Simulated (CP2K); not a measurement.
Methyl isothiocyanate has these distinct C atoms: C1 (bonded to N and 3 H) and C3 (bonded to N and S).

```xyz
7

C    -0.9849   -0.0242    0.0047
N     0.3755    0.4082    0.0154
C     1.5442    0.1305   -0.0025
S     3.1094   -0.1098   -0.0221
H    -1.2016   -0.5898   -0.9134
H    -1.6489    0.8479    0.0427
H    -1.1936   -0.6627    0.8752
```

Their partial C K spectra (CP2K XAS_TDP, all-electron GAPW, PBEh(45%), aug-cc-pVDZ, TDA, GW2X-corrected core level, no relativity) are given in random order, each times the number of alike atoms.

Gaussian full width 0.5 eV, oscillator strength per eV, alike atoms added, rows of zeros left out:

```
E (eV)  curve 1  curve 2
288.00    0.000    0.002
288.25    0.000    0.030
288.50    0.000    0.109
288.75    0.000    0.110
289.00    0.000    0.093
289.25    0.000    0.123
289.50    0.000    0.053
289.75    0.000    0.006
290.50    0.001    0.000
290.75    0.013    0.000
291.00    0.029    0.000
291.25    0.019    0.000
291.50    0.022    0.000
291.75    0.047    0.000
292.00    0.033    0.000
292.25    0.027    0.000
292.50    0.050    0.001
292.75    0.042    0.002
293.00    0.036    0.002
293.25    0.018    0.003
293.50    0.003    0.006
293.75    0.002    0.006
294.00    0.009    0.013
294.25    0.018    0.014
294.50    0.028    0.004
294.75    0.033    0.001
295.00    0.039    0.001
295.25    0.065    0.001
295.50    0.047    0.001
295.75    0.017    0.001
296.00    0.009    0.004
296.25    0.004    0.009
296.50    0.007    0.011
296.75    0.010    0.006
297.00    0.004    0.002
297.25    0.002    0.003
297.50    0.004    0.009
297.75    0.004    0.020
298.00    0.001    0.025
298.25    0.001    0.009
298.50    0.004    0.001
298.75    0.015    0.001
299.00    0.023    0.001
299.25    0.010    0.001
299.50    0.002    0.003
299.75    0.003    0.011
300.00    0.016    0.023
300.25    0.030    0.016
300.50    0.019    0.003
```

Which curve belongs to which atom?

Curve 1: C1 (bonded to N and 3 H), leading line at 291.03 eV (f = 0.016 an atom), ionisation energy 294.25 eV, term value 3.22 eV. Curve 2: C3 (bonded to N and S), leading line at 288.61 eV (f = 0.066 an atom), ionisation energy 294.81 eV, term value 6.20 eV. The leading line of an atom is its first one with 35 % of the strongest within 2.5 eV of its lowest line over the strength cut. A line lies at the core ionisation energy, which rises as an atom loses charge to its neighbours or to a π system, less the term value, which is large for a low π* or σ* orbital with weight on that atom.

Cost of the run (CP2K, core-level spectrum, PBEh(45%), all-electron, C2H3NS, 7 atoms, basis aug-cc-pVDZ): 16 s of wall time on 2 threads of Arm Neoverse V2, shared host.

[Banner, clock and machine lines of the logs are left out without a mark of their own.]

[Logs are printed without paths, hosts, clocks, repeated set-up lines and the standing remarks that a program may print on its own settings, such as how far it seeks lower states.]

[Hosts, paths, dates, database ids (printed as entryN), source tags and the programs' standing remarks are cut or masked in the printed files.]
